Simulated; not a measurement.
Entries from a set of simulations; values are calculated unless marked as measured.

```xyz
6
Lattice="2.658 0.000 0.000 -1.329 2.302 0.000 0.000 0.000 45.605" Properties=species:S:1:pos:R:3 subject="The 1T-VF2 bilayer (AA) between two gates" method="plane-wave DFT, PBE-D3(BJ), built-in PAW (and 1 further level or step)" program="unnamed code" settings_of_one_run="cutoff 420 eV, 30×30×1 k-mesh, Fermi-Dirac occupations, smearing width 0.02585 eV, 2 layers, stack 1T-VF2 bilayer (AA), gates two, opposite, displacement field 0, PAW set soft 2, distance from the layer to a gate 6 Å" cost="8 runs, 7.6 min in all on 4 threads of Arm Neoverse V1, shared host (the runs of this entry)" notes="The program’s warnings: xc potential rough in thin density. The first relaxation ran with spin and lost its moment, and the later runs have none; other magnetic states were not tried." gap_with_uncharged_gates="none" electrostatic_distance_between_the_gates="11.5 Å" geometric_distance_between_the_gates="20.0 Å" gap_at_4p34_v_nm="none"
F     1.329    0.767   18.800
V     0.000    0.000   20.165
F     0.000    1.535   21.526
F     1.329    0.767   24.078
V     0.000    0.000   25.439
F     0.000    1.535   26.805
```

[Logs are printed without paths, hosts, clocks, repeated set-up lines and the standing remarks that a program may print on its own settings, such as how far it seeks lower states.]

[Hosts, paths, dates, database ids (printed as entryN), source tags and the programs' standing remarks are cut or masked in the printed files.]

[Maps of the electrostatic potential energy from the program leave out the sawtooth potential of an applied field or a dipole correction, so their vacuum need not be flat; planar profiles and work functions include it.]
